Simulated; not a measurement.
**Simulated STM of W(110)-(rectangular two-atom cell)-S, longbridge site**

Wanted: filled- and empty-state images of W(110)-(rectangular two-atom cell)-S, longbridge site.

Main program and level: unnamed code; plane-wave DFT, PBE, built-in PAW, in the first sound run; inputs show where later runs differ.

## 1. Set-up

The cell holds 9 atoms: 8 W and 1 S. Cell: a = 4.469 Å, b = 3.160 Å, c = 25.921 Å, α = 90.0°, β = 90.0°, γ = 90.0°. Vacuum lies along c.

## 2. Relaxation

The structure is relaxed first, because levels and dipoles at a surface follow the positions of the outer atoms.

The input, input.yaml:

```yaml
crystal:
  lattice:
    - [4.4689148571, 0.0, 0.0]
    - [0.0, 3.16, 0.0]
    - [0.0, 0.0, 25.9209511456]
  atoms:
    - { symbol: W, position: [0.0, 0.0, 0.3279200656] }
    - { symbol: W, position: [0.5, 0.5, 0.3279200656] }
    - { symbol: W, position: [0.0, 0.5, 0.4141228217] }
    - { symbol: W, position: [0.5, 0.0, 0.4141228217] }
    - { symbol: W, position: [0.0, 0.0, 0.5003255777] }
    - { symbol: W, position: [0.5, 0.5, 0.5003255777] }
    - { symbol: W, position: [0.0, 0.5, 0.5865283338] }
    - { symbol: W, position: [0.5, 0.0, 0.5865283338] }
    - { symbol: S, position: [0.0, 0.0, 0.6720799344] }
kpoints:
  mp_grid: { grid: [6, 9, 1] }
hamiltonian:
  xc: pbe
scf:
  occupations: { method: fermi_dirac, width: 0.1 }
  convergence: { dr2_threshold: 1.0e-08 }
efield:
  axis: 3
  dipole_correction: true
  ramp_position: 0.97
  ramp_width: 0.06
relax:
  f_tol: 0.015
  max_steps: 90
  constraints: [{ sites: [0, 1, 2, 3] }]
output:
  write_potential: true
  write_density: true
  volumetric_format: npy
```

Run with:

```console
dft run input.yaml --threads 2 --pin off --max-ram 3072MiB --backend cpu --events-out ev --progress --plain --runs-dir out
```

The runs that follow: band densities for the images; varying the input; varying the input: accuracy = "high". Settings of the main run: cutoff 420 eV, 14×20×1 k-mesh, Fermi-Dirac occupations, smearing width 0.05 eV, surface W(110)-(rectangular two-atom cell)-S, longbridge site, biases (-0.3, -1, -2, 0.3, 1, 2) V, heights (3, 4.5) Å.

What does the calculation give for the filled states, sample bias -2 V, setpoint the mean density at 3 Å; and empty states, sample bias +1 V, setpoint the mean density at 4.5 Å?

The bright spots lie over S in the filled states and over S in the empty states, with corrugations from 0.15 to 0.63 Å. Between 3 and 5 Å the density falls as exp(−2κz) with κ from 1.04 to 1.31 Å⁻¹, so the current drops by a factor of 8.1 to 14 per ångström. The Tersoff-Hamann model takes an s-wave tip and leaves out forces between tip and sample.

* work function: 4.69 eV
* filled states, sample bias -0.3 V, setpoint the mean density at 3 Å: corrugation 0.36 Å, highest over S
* filled states, sample bias -0.3 V, setpoint the mean density at 4.5 Å: corrugation 0.18 Å, highest over S
* filled states, sample bias -1 V, setpoint the mean density at 3 Å: corrugation 0.55 Å, highest over S
* filled states, sample bias -1 V, setpoint the mean density at 4.5 Å: corrugation 0.27 Å, highest over S
* filled states, sample bias -2 V, setpoint the mean density at 3 Å: corrugation 0.63 Å, highest over S
* filled states, sample bias -2 V, setpoint the mean density at 4.5 Å: corrugation 0.28 Å, highest over S
* empty states, sample bias +0.3 V, setpoint the mean density at 3 Å: corrugation 0.57 Å, highest over S
* empty states, sample bias +0.3 V, setpoint the mean density at 4.5 Å: corrugation 0.28 Å, highest over S
* empty states, sample bias +1 V, setpoint the mean density at 3 Å: corrugation 0.34 Å, highest over S
* empty states, sample bias +1 V, setpoint the mean density at 4.5 Å: corrugation 0.15 Å, highest over S
* empty states, sample bias +2 V, setpoint the mean density at 3 Å: corrugation 0.44 Å, highest over S
* empty states, sample bias +2 V, setpoint the mean density at 4.5 Å: corrugation 0.19 Å, highest over S

The in-plane cell was held at the value typed in, not relaxed. Spin-orbit coupling is left out, which matters for the bands of elements this heavy.

Measured cost of this study's runs, whether or not they are used above (PBE, W8S, 9 atoms, cutoff 420 eV), all on 2 threads of Intel Xeon Platinum 8488C (Sapphire Rapids), shared host:

| run | k-mesh | wall time |
| --- | --- | --- |
| relaxation of atoms | 6×9×1 | 1.9 min |
| SCF and DOS | 14×20×1 | 2.7 min |
| SCF (altered settings) | 4×5×1 | 17 s |
| SCF (altered settings) | 14×20×1 | 2.4 min |

[Logs are printed without paths, hosts, clocks, repeated set-up lines and the standing remarks that a program may print on its own settings, such as how far it seeks lower states.]

[Hosts, paths, dates, database ids (printed as entryN), source tags and the programs' standing remarks are cut or masked in the printed files.]
